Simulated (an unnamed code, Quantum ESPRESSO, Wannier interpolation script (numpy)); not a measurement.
# Berry curvature and Hall response of 1 ML V on Re(0001), fcc site, 1 substrate layers, part 2 of 2

Aim: the intrinsic anomalous Hall and Nernst conductivities of 1 ML V on Re(0001), fcc site, 1 substrate layers, and how far they are converged.

unnamed code; PBE, plane waves, spinors with spin–orbit coupling; Wannier interpolation.

So far. Step 2 (SCF on spinors): The run ends ferromagnetic; some typed moments changed sign, turned or fell under 0.15 μB. Step 3 (Overlaps and projections): The run wrote the overlaps, projections and energies for the next step.

## (4) Interpolation on dense meshes

Level of this step: Wannier interpolation of PBE plane-wave DFT on spinors with spin-orbit coupling, norm-conserving fully relativistic potentials; rigid bands, intrinsic parts; majority spin along the axis (Wannier interpolation script (numpy)).

The Berry curvature peaks sharply where spin–orbit coupling splits states near the Fermi energy, so the sum is repeated on finer meshes, and a temperature smooths the occupation step.

A script picks the subspace from the projections, lowers the spread by a short descent, and takes spin and orbital operators from the orthonormalised projections. Pairs of states closer than 0.02 eV are damped in the spin and orbital sums (the key broadening serves the optics alone). Meshes are rounded to multiples of the Wannier mesh, and the results are averaged over the point group, which imposes its zeros and equalities. The tops of the windows are set anew from the energies on the Wannier mesh. The key l_leaves_out drops the listed p shells from the orbital operator. The cell holds 16.2 Å along the normal, vacuum included. Logs give S/cm of that cell; tables and results give the sheet's conductance, and components with a current or field along the normal have no meaning. The axis is that of the majority spin, which the programs print as a positive magnetization.

berry.in

```
seed = w
model = projections
fermi_energy = 2.17130
temperature = 300
threads = 2
electrons = 12
moments = 0.000 0.000 0.052  0.000 0.000 1.402
meshes = 66 66 1  144 144 1  216 216 1
reduce_mesh = true
outer_window = -5.53 40.14
frozen_window = -5.53 5.17
subspace_iterations = 15
spread_steps = 150
start = atomic
l_leaves_out = 2 5  # p shells of the metals
broadening = 0.1
plane = -0.5 -0.5 -0.0  1 0 0  0 1 0
plane_points = 61
node_window = 0.2
node_mesh = 14
tight_binding_limit = true
bands_file = bands.tsv
path = 0 0 0  0.49999999 6.8e-09 0  0.33333333 0.33333334 0  0 0 0
check_window = 1.5
```

Run with:

```bash
> python berry.py berry.in
```

Numbers of over 12 decimals in the logs are rounded to 6 here.

Log:

```text
Wannier interpolation of Berry-phase quantities

 bands 168, functions 36, k-points 36 (6 6 1), neighbours 8
 states in the outer window: 123 to 151; frozen: 18 to 24
 subspace: Omega_I = 32.6626 A^2 after 15 iterations; least singular value of the projections 5.52e-02; spread descent 150 steps; share on the trial orbitals 0.9618
 total spread 41.8315 A^2
   n      centre (A)                     spread (A^2)
   1   -0.2952   -0.4365    7.4037     1.2473
   2   -0.0018   -0.0204    7.0951     1.0123
   3   -0.1624   -0.4536    6.2095     1.3744
   4    0.1636   -0.4760    6.2203     1.3936
   5    0.4894    0.0351    6.4250     1.3728
   6   -0.4778    0.0249    6.4265     1.3934
[...]
sums are averaged over 6 operations of the point group (3 with time reversal)
 Fermi level of the model for 12 electrons at 300 K: 2.1660 eV (-5 meV from the typed one)

 bands on the path within 1.5 eV of the Fermi level: miss against the run's own, r.m.s. 5.2 meV, largest 31 meV (890 levels)
 model ready after 16 s

 anomalous Hall conductivity at the Fermi level (S/cm)
   mesh            T = 0: yz          zx          xy    |  T: yz          zx          xy       seconds   points summed
   66   66    1          0.0         0.0       771.8  |         0.0         0.0       700.6       4.9      4356
  144  144    1          0.0         0.0       743.5  |         0.0         0.0       700.7       4.4      3924
  216  216    1          0.0         0.0       771.1  |         0.0         0.0       707.4       9.4      8460
 mesh 66 66 1: spin Hall z:xy x:yz y:zx    -223.1       6.5       9.6; orbital    2000.2    -203.5     636.8; Nernst   0.000   0.000  -3.063
 mesh 144 144 1: spin Hall z:xy x:yz y:zx    -213.1       6.0       8.5; orbital    2001.5    -203.3     635.0; Nernst   0.000   0.000  -2.946
 mesh 216 216 1: spin Hall z:xy x:yz y:zx    -213.7       6.1       8.7; orbital    2001.7    -203.3     634.6; Nernst   0.000   0.000  -2.862
 without the off-diagonal position elements, mesh 144 144 1, at T:         0.0         0.0       706.6
 largest part removed by the averaging on the shifted mesh 66 66 1 (noise of model and mesh): ahc 1, shc 15, ohc 9

 at the Fermi level, T = 300 K: states below 12.000, density of states 3.114 /eV a cell
 anomalous Nernst conductivity yz zx xy (A/(m K)):     0.000     0.000    -2.862
 plasma energies xx yy zz (eV):    3.108    3.108    0.000
 spin moment of the model (muB):    0.000    0.000    2.033
 orbital moment about the atoms (muB):   0.0000   0.0000  -0.0683
 spin Hall conductivity ((hbar/e) S/cm); rows current, columns field
   x        78.6        0.0        0.0
             0.0      -78.6        6.1
             0.0       -8.7        0.0
   y         0.0      -78.6       -6.1
           -78.6        0.0        0.0
             8.7        0.0        0.0
   z         0.0     -213.7        0.0
           213.7        0.0        0.0
             0.0        0.0        0.0
 orbital (atom-centred) Hall conductivity ((hbar/e) S/cm); rows current, columns field
   x        78.7        0.0        0.0
             0.0      -78.7     -203.3
             0.0     -634.6        0.0
   y         0.0      -78.7      203.3
           -78.7        0.0        0.0
           634.6        0.0        0.0
   z         0.0     2001.7        0.0
         -2001.7        0.0        0.0
             0.0        0.0        0.0
 Berry curvature dipole D_ab:   0.0000  -0.0016   0.0000   0.0016   0.0000   0.0000   0.0000   0.0000   0.0000

[...]
curvature map on 61 x 61 points: largest |Omega| x y z (A^2)       27.2       26.0      288.3

 touching points of neighbouring bands within 0.2 eV: 0 found (0 s; the search isn't exhaustive)
    k (fractional)              lower band  E-EF (eV)  Chern number

 done after 40 s
```

The job ended after 41 s (2 threads of Arm Neoverse V2, shared host; peak memory 0.64 GiB).

The model follows the run's bands within 1.5 eV of the Fermi energy to 5.2 meV r.m.s. and 31 meV at worst, inside the 50 and 400 meV that were set as limits.

Wannier model against the run's bands. Electronic bands along the path, in eV, zero at the Fermi level of the self-consistent run; # counts the bands kept:

```tsv
point	#9	#10	#11	#12	#13	#14	#15	#16
Γ	-1.01	-0.78	-0.65	-0.49	-0.46	0.16	0.30	0.72
0.53 of the way	-1.43	-0.88	-0.50	0.02	0.26	0.42	0.70	0.80
M	-0.26	-0.07	0.42	0.46	0.96	1.22	1.92	2.12
0.53 of the way	-0.90	-0.58	-0.43	-0.29	0.26	0.79	1.27	1.74
K	-1.62	-1.29	-0.99	-0.97	0.45	0.50	0.98	1.47
0.47 of the way	-1.73	-1.00	-0.52	-0.17	0.14	0.37	0.70	1.13
Γ	-1.01	-0.78	-0.65	-0.49	-0.46	0.16	0.30	0.72
```

The same for DFT:

```tsv
point	#9	#10	#11	#12	#13	#14	#15	#16
Γ	-1.01	-0.78	-0.65	-0.49	-0.46	0.16	0.30	0.72
M	-0.26	-0.07	0.42	0.46	0.96	1.22	1.92	2.12
K	-1.62	-1.29	-0.99	-0.97	0.45	0.50	0.98	1.47
Γ	-1.01	-0.78	-0.65	-0.49	-0.46	0.16	0.30	0.72
```

On the meshes from coarse to fine the Hall conductance at 300 K reads 2.930, 2.931 and 2.959 e²/h. The last step changes it by under 1 %, so at the Fermi energy the sum has settled for this model.

On the meshes from coarse to fine the spin Hall component z:xy at 300 K reads -0.933, -0.891 and -0.894 (hbar/e) e²/h. The last step changes it by under 1 %, so at the Fermi energy the sum has settled for this model.

T = 300 K, mesh [216, 216, 1]. The anomalous Hall conductivity, xy by shift of the Fermi energy, zero at the neutral filling:

```tsv
shift of the Fermi energy (eV)	anomalous Hall conductivity, xy (e²/h)
-1.50	-0.647
-1.40	-0.301
-1.30	0.501
-1.20	1.17
-1.10	0.891
-1.00	0.055
-0.90	0.124
-0.80	0.213
-0.65	-0.105
-0.55	-0.571
-0.45	-0.801
-0.35	-1.97
-0.25	-1.97
-0.15	-0.083
-0.05	1.89
0.00	2.96
0.05	3.41
0.15	1.77
0.25	0.281
0.35	0.057
0.45	-0.81
0.55	0.407
0.65	-0.353
0.80	-3.73
0.90	-1.42
1.00	0.218
1.10	-0.82
1.20	-1.96
1.30	-1.30
1.40	-0.284
1.50	0.161
```

T = 300 K, mesh [216, 216, 1]. The spin Hall conductivity, z:xy by shift of the Fermi energy, zero at the neutral filling:

```tsv
shift of the Fermi energy (eV)	spin Hall conductivity, z:xy ((hbar/e) e²/h)
-1.50	-1.02
-1.40	-0.683
-1.30	-0.225
-1.20	0.05
-1.10	-0.054
-1.00	-0.239
-0.90	-0.924
-0.80	-1.02
-0.65	-0.665
-0.55	-0.2
-0.45	-0.655
-0.35	-0.513
-0.25	0.06
-0.15	-0.261
-0.05	-0.584
0.00	-0.894
0.05	-1.14
0.15	-0.702
0.25	-0.173
0.35	-0.023
0.45	0.395
0.55	0.405
0.65	-0.369
0.80	-1.02
0.90	-0.621
1.00	0.036
1.10	0.166
1.20	0.311
1.30	0.276
1.40	0.281
1.50	0.23
```

Sign(Ω) log10(1 + |Ω|/Å²), Ω along z of the filled states over k along [1.0, 0.0, 0.0] and k along [0.0, 1.0, 0.0].

Values, 12 rows by 16 columns, each cell a mean:
```
 0.09  0.51  0.93  1.00  0.81  1.11  0.68  0.51 -0.20 -0.47 -0.96 -0.59 -0.48 -0.82 -0.68 -0.37
-0.70 -0.19  0.57  0.93  0.72  0.53  0.95  0.55 -0.23 -0.57 -1.02 -0.61 -0.05 -0.19 -0.74 -0.76
-1.07 -1.42 -0.74  0.03 -0.47 -0.59 -0.72 -0.01 -0.49 -1.26 -1.32 -0.62 -0.15  0.04 -0.15 -0.58
-0.87 -1.17 -0.97 -0.65 -1.02 -0.66 -0.35 -0.81 -0.72 -0.93 -1.04 -1.02 -0.76 -0.66 -0.71 -0.68
-0.97 -1.45 -0.99 -0.76 -0.76 -0.30 -0.32 -0.34 -0.31 -0.68 -0.66 -1.05 -1.39 -1.16 -0.59 -0.68
-0.34 -0.33 -0.61 -0.45 -0.94 -0.08  0.28  0.03  0.19 -0.01 -0.53 -0.74 -0.58 -0.39 -0.52 -0.29
 0.52  0.61  0.56  0.30 -0.73 -0.70 -0.50 -0.13  0.11 -0.07 -0.51 -0.52 -0.20  0.35  0.61  0.46
 0.84  0.85  1.07  1.04  0.13 -0.59 -0.67 -0.51  0.19  0.19 -0.45 -0.18 -0.66  0.43  1.19  0.86
 0.60  0.67  0.59  0.66  0.75  0.38 -0.52 -0.67 -0.97 -0.82 -0.63 -0.96 -0.62  0.33  0.78  0.78
 0.50  0.14  0.03  0.15  0.54  0.89  1.09  0.24 -0.35 -0.88 -0.77 -0.72 -0.24  0.38  1.15  0.92
 0.83  0.71  0.22  0.10  0.56  1.01  0.57  0.54 -0.28 -1.13 -1.17 -1.10 -1.15 -0.23  0.45  0.58
 0.62  0.83  0.78  0.41  0.51  0.94  0.70  0.49 -0.29 -0.75 -1.30 -0.89 -1.13 -1.12 -0.44  0.26
```
Columns: k along [1.0, 0.0, 0.0] from -0.5 to 0.5; rows upwards: k along [0.0, 1.0, 0.0] from -0.5 to 0.5.

## (5) A changed input

This run tests a mistake that is easy to make.

berry.in

```
seed = w
model = projections
fermi_energy = 2.17130
temperature = 300
threads = 2
electrons = 12
moments = 0.000 0.000 0.052  0.000 0.000 1.402
meshes = 66 66 1  144 144 1
reduce_mesh = true
outer_window = -5.53 40.14
subspace_iterations = 15
spread_steps = 150
start = atomic
l_leaves_out = 2 5  # p shells of the metals
broadening = 0.1
frozen_window = -5.53 15.62
bands_file = bands.tsv
path = 0 0 0  0.49999999 6.8e-09 0  0.33333333 0.33333334 0  0 0 0
check_window = 1.5
```

Run with:

```bash
> python berry.py berry.in
```

Log:

```text
Wannier interpolation of Berry-phase quantities

 bands 168, functions 36, k-points 36 (6 6 1), neighbours 8
 states in the outer window: 123 to 151; frozen: 38 to 44
 Error: more frozen states than functions at some k-point
```

Wall time 2.4 s (2 threads); peak memory 0.64 GiB.

The run ended with an error.

The program's message: “Error: more frozen states than functions at some k-point”

The change that led to it: frozen_window = "-5.53 15.62".

Every frozen state needs a function of its own, and at some k-point this window holds more states than there are functions. The top of the frozen window has to come down.

## (6) Another try

This run tests a mistake that is easy to make.

input.yaml

```yaml
crystal:
  lattice:
    - [2.7608, 0.0, 0.0]
    - [-1.3804, 2.390923, 0.0]
    - [0.0, 0.0, 16.204519]
  atoms:
    - { symbol: Re, position: [0.0, 0.0, 0.431978], spin: 1.0, spin_axis: [0.0, 0.0, 1.0] }
    - { symbol: V, position: [0.666667, 0.333333, 0.568022], spin: 1.5, spin_axis: [0.0, 0.0, 1.0] }
kpoints:
  mp_grid: { grid: [9, 9, 1] }
scf:
  occupations: { method: fermi_dirac, width: 0.05 }
  n_extra_bands: 26
  max_iter: 120
hamiltonian:
  xc: pbe
  pseudopotentials: { kind: nc_fr }
magnetization:
  noncollinear: true
  spin_orbit: true
basis:
  ecutwfc: 910.0
checkpoint:
  read: ck
  post_process_only: true
output:
  wannier:
    kmesh: [6, 6, 1]
    projections:
      - { species: Re, l: s, shell: 6 }
      - { species: Re, l: p, shell: 6 }
      - { species: Re, l: d, shell: 5 }
      - { species: V, l: s, shell: 4 }
      - { species: V, l: p, shell: 4 }
      - { species: V, l: d, shell: 3 }
    seedname: w
    disentanglement:
      window: [-5.53, 40.17]
      frozen_window: [-5.53, 39.17]
      conv_tol: 1.0e-07
      mix: 1.0
    minimise: true
    conv_tol: 1.0e-05
    max_iter: 1500
    write_tb: true
    ahc: { kmesh: [18, 18, 1], sigma_tolerance_s_per_cm: 50.0 }
```

Run with:

```bash
> dft run input.yaml --threads 2 --pin off --max-ram 6144MiB --backend cpu --events-out ev --progress --plain --runs-dir out
```

Log:

```text
Warning: the atoms were moved onto the symmetric positions of the space group found under crystal.symmetry.tolerance 1.0e-5 (fractional; no operation is sought that the atoms, as they stand in a round, miss by more than twice it, and no atom is moved by as much as it), and the run uses the moved positions. Before a round's move an operation carried an atom to 1.38e-6 Å from where it should land, the largest such dist [...]
Warning: basis.ecutwfc = 910 eV is below the records' recommended 1142.878222 eV, and the density's cutoff is lower with it unless basis.ecutrho_ratio is high enough to keep the records' density cutoff: compare with a run at a higher cutoff
Re: the file doesn't list 6p, so it is added from the neutral free atom
V: the file doesn't list 4p, so it is added from the neutral free atom
scf.n_extra_bands = 26 over 28 filled bands (N_el = 28.0): the run solves 54 bands
Engine: dft, aarch64-unknown-linux-gnu
Pseudopotentials: kind: nc_fr
Pseudopotential: Re, nc_fr, valence charge 15, recommended cutoff 979.609905 eV (normal), Re.nc_fr.paw (PseudoDojo's, or run here from an input of PseudoDojo's: the run reads no file of this project's for it)
Pseudopotential: V, nc_fr, valence charge 13, recommended cutoff 1142.878222 eV (normal), V.nc_fr.paw (PseudoDojo's, or run here from an input of PseudoDojo's: the run reads no file of this project's for it)
Functional definition: PBE
  parameter kappa = 0.804
  parameter beta = 0.066725
  exchange = pbe_x(kappa = kappa, mu = beta*pi^2/3)
  correlation = pbe_c(beta = beta)
Crystal: 2 atoms, lattice volume = 106.964 Å³
Basis set: ecut = 910 eV, 6643 PW (Γ)
Bands: 54, of which v1, the nominal top of the filled ones, is band 28 counted from 1 (27 counted from 0)
Symmetry: 3 space group operations + 3 with time reversal
Magnetic group: BNS 156.51 (UNI 1281), of the structure as read, at distance tolerance 4.7e-5 Å
k-points: 19 of 81 (time reversal used)
Projection manifold: j_resolved (fully-relativistic pseudo-atomic orbitals)
Non-local potential: Re, projectors of the file, l = 0: 2, l = 1: 4, l = 2: 4, l = 3: 4
Non-local potential: V, projectors of the file, l = 0: 2, l = 1: 4, l = 2: 4
Initial density: read from a saved state, or passed on in memory by an earlier SCF of this step, an earlier step, the calling program or the single point that the run made first
Stability of the state it starts from, as read at its close in the noncollinear treatment: not read negative (Ritz values of 1 − χ₀K, real part plus size of imaginary part, from 0.32 to 0.38, by its mixing steps under the symmetry group of the SCF that read it)
Starting moments: Σ|m| = 2.5 μB on 2 of 2 sites; this step starts from the density that it was given
Initial wavefunctions: pseudopotential atomic-orbital guess
Functional: x = pbe(κ = 0.804, μ = 0.219515), c = pbe(β = 0.066725)
NSCF: frozen V_eff on 19 k-points
SCF 1: post-processed at a frozen density
NSCF: frozen V_eff on 12 k-points
WARN: eigensolver did not converge (k=7): 1 band(s) unlocked after 2 eigensolves, warm-restarted (20 sweeps on the last) at ethr=3.11e-12 eV (storage-precision floor; scheduled 1.00e-12 eV) (lowest unlocked band 53, counted from 0; max residual 4.75e-5 eV among the unlocked bands, 4.75e-5 eV over every band; other slots of this pass that fall short are told together in one closing line; warning suppressed until the next SCF loop or pass starts)
WARN: eigensolver did not converge in 2 slots of this pass, the one above among them; of largest residual over every band (k=7): 1 band(s) unlocked (lowest unlocked band 53, counted from 0; max residual 4.75e-5 eV among the unlocked bands, 4.75e-5 eV over every band); of lowest unlocked band (k=7): band 53
the Wannier pass solved 12 of the 36 points of its mesh, and has the states at the others by symmetry: states obtained by the crystal's operations at points that were solved too leave a residual of 2.79e-13 eV (read by the count's bands and the next), within 1.11e-5 eV
NSCF: frozen V_eff on 12 k-points
the Wannier pass solved 12 of the 36 points of its mesh, and has the states at the others by symmetry: states obtained by the crystal's operations at points that were solved too leave a residual of 2.34e-13 eV (read by the count's bands and the next), within 1.11e-5 eV
NSCF: frozen V_eff on 12 k-points
the Wannier pass solved 12 of the 36 points of its mesh, and has the states at the others by symmetry: states obtained by the crystal's operations at points that were solved too leave a residual of 1.22e-12 eV (read by the count's bands and the next), within 1.11e-5 eV
NSCF: frozen V_eff on 12 k-points
```

Wall time 6.8 min (2 threads); peak memory 2.2 GiB.

The run was cut off at its time limit.

The fault put into the input: frozen window far too high.

Every frozen state needs a function of its own; a window this high holds far more states than there are functions. It has to end a few eV above the Fermi energy.

## (7) Size in conductance quanta

The log gives 707.4 S/cm for a cell 16.20 Å high. A sheet's conductance is that value times the height: 707.4 S/cm × 16.20×10⁻⁸ cm = 11.463×10⁻⁵ S. One quantum is e²/h = 3.874×10⁻⁵ S, so the sheet carries 2.959 e²/h, whatever the vacuum. The Fermi energy cuts bands here, so a value near a whole number is no sign of quantisation.

## (8) Summary of results

| Quantity | Value |
| --- | --- |
| state | ferromagnetic |
| anomalous Hall conductivity at 300 K, σ_xy | 2.959 e²/h |
| anomalous Nernst conductivity at 300 K | -4.6 nA/K, in doubt |
| spin Hall conductivity z:xy (spin:current,field) at 300 K | -0.894 (hbar/e) e²/h |
| Wannier functions | 36, miss along the path 5.2 meV r.m.s. near the Fermi energy |

At 300 K the intrinsic Hall conductivity of the sheet is 2.96 e²/h. The spin Hall conductivity z:xy is -0.894 (hbar/e) e²/h. Within ±1.0 eV this spin Hall component is largest in size, about -1.1, with the Fermi energy shifted by 0.05 eV, and it changes sign in that range; away from zero shift the mesh wasn't checked. In doubt: the Nernst value (not checked against a second model). A shift of the Fermi energy by ±0.1 eV moves the largest component between 0.912 and 3.41 e²/h, so doping, disorder or another functional can change it much. Leaving out the off-diagonal position elements (the tight-binding limit) moves the Hall vector by 0.83 %. The curvature is concentrated in small spots (up to 288 Å² on the map), which is why the sums need dense meshes. In the results only the spin Hall component with the spin along the moments is given; where spin–orbit splittings are small, it also hangs on the damping of close pairs (0.02 eV here). Only the intrinsic part is computed; wherever there are carriers, scattering adds side-jump and skew parts of either sign. The typed pattern was not held in full, so the values belong to the state that it reached, which need be neither the lowest nor the measured one. The atoms were not relaxed.

[Logs and program files are shortened in this print: banners, set-up blocks, solver, clock and traceback lines can be left out without a mark of their own.]

[Logs are printed without paths, hosts, clocks, repeated set-up lines and the standing remarks that a program may print on its own settings, such as how far it seeks lower states.]

[Hosts, paths, dates, database ids (printed as entryN), source tags and the programs' standing remarks are cut or masked in the printed files.]

[Where a cell is said to come from a database of computed structures, the database is the Materials Project.]

[Lattice constants of own cells that a recipe calls measured were typed without a cited source.]

[This study's Quantum ESPRESSO runs used version 7.5.]
